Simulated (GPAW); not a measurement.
## Al chain with two N atoms in line: current against bias, fitted and tested on a withheld row

System: Al chain with two N atoms in line, 14 Al and 2 N in the cell. Cell as run: a = 9.000, b = 9.000, c = 35.983 Å, angles 90.0, 90.0, 90.0°, 16 atoms. From the study “An Al chain with two N atoms in line: relaxation, then transmission at several levels”.

Method: GPAW LCAO, PAW setups; relaxation of the junction within the symmetry of its start, lead ends held; GPAW LCAO, PAW setups; Landauer transmission from Green's functions with principal layers (ASE), zero bias (GPAW 26.7.0). Settings shared by all rows: DZP basis, PBE, grid spacing 0.18 Å, smearing width 0.1 eV, energies (-2, 2, 0.025) eV, broadening 0.0001 eV, 1×1×2 SCF mesh, 12 k-points along the leads, period 9.6 Å, temperature 300 K. The leads kept an estimated spacing and the cell its length, so the junction may be under some tension or compression. The geometry comes from the orbital basis, which tends to overbind, and kept the symmetry of the start, so a structure of lower symmetry may lie lower. The currents use the zero-bias T(E) throughout, which holds only while the bias is small against the distance to the nearest feature.

Current through one cell, from the zero-bias transmission. not self-consistent under bias; the bias window is split evenly.

Computed values, one withheld:

```csv
bias (V),current (μA)
0.1,12.4
0.2,24.7
0.5,?
1,96.8
1.5,118.7
2,143.1
```

**Question.** Choose a law, fit it, and give the withheld current (bias = 0.5 V).

**Law.** With a transmission fixed at zero bias and a window split evenly, the current is odd in the bias: the first term is the conductance and the next ones follow the change of the transmission across the window. In symbols, I = c1 V + c3 V³ + c5 V⁵, with current in μA.

**Fit.** Least squares on 5 rows gives c1 = 119.906, c3 = -26.065 and c5 = 3.4955.

```csv
bias (V),computed,fit,computed − fit
0.1,12.4,11.96,0.44
0.2,24.7,23.77,0.93
1,96.8,97.34,-0.54
1.5,118.7,118.43,0.27
2,143.1,143.15,-0.05
```

In this fit the linear term is a conductance of 1.55 G₀ (G₀ = 77.48 μS).

**Prediction.** At bias = 0.5 V the law predicts 56.80 μA. The computed value is 59.5 μA, 2.70 above the prediction (4.7 % of it). The row lies between fitted rows, so this is an interpolation. The miss is 5.1 times the rms residual of the fit, 0.53.

So the prediction fails: the law follows the fitted rows but not this one.

Cost of the run (GPAW, transmission, PBE, LCAO, Al7N, 16 atoms, k-mesh 1×1×2, basis dzp, transverse mesh 1×1): 100 s of wall time on 1 thread of Arm Neoverse V1, shared host.

[Logs are printed without paths, hosts, clocks, repeated set-up lines and the standing remarks that a program may print on its own settings, such as how far it seeks lower states.]

[Hosts, paths, dates, database ids (printed as entryN), source tags and the programs' standing remarks are cut or masked in the printed files.]
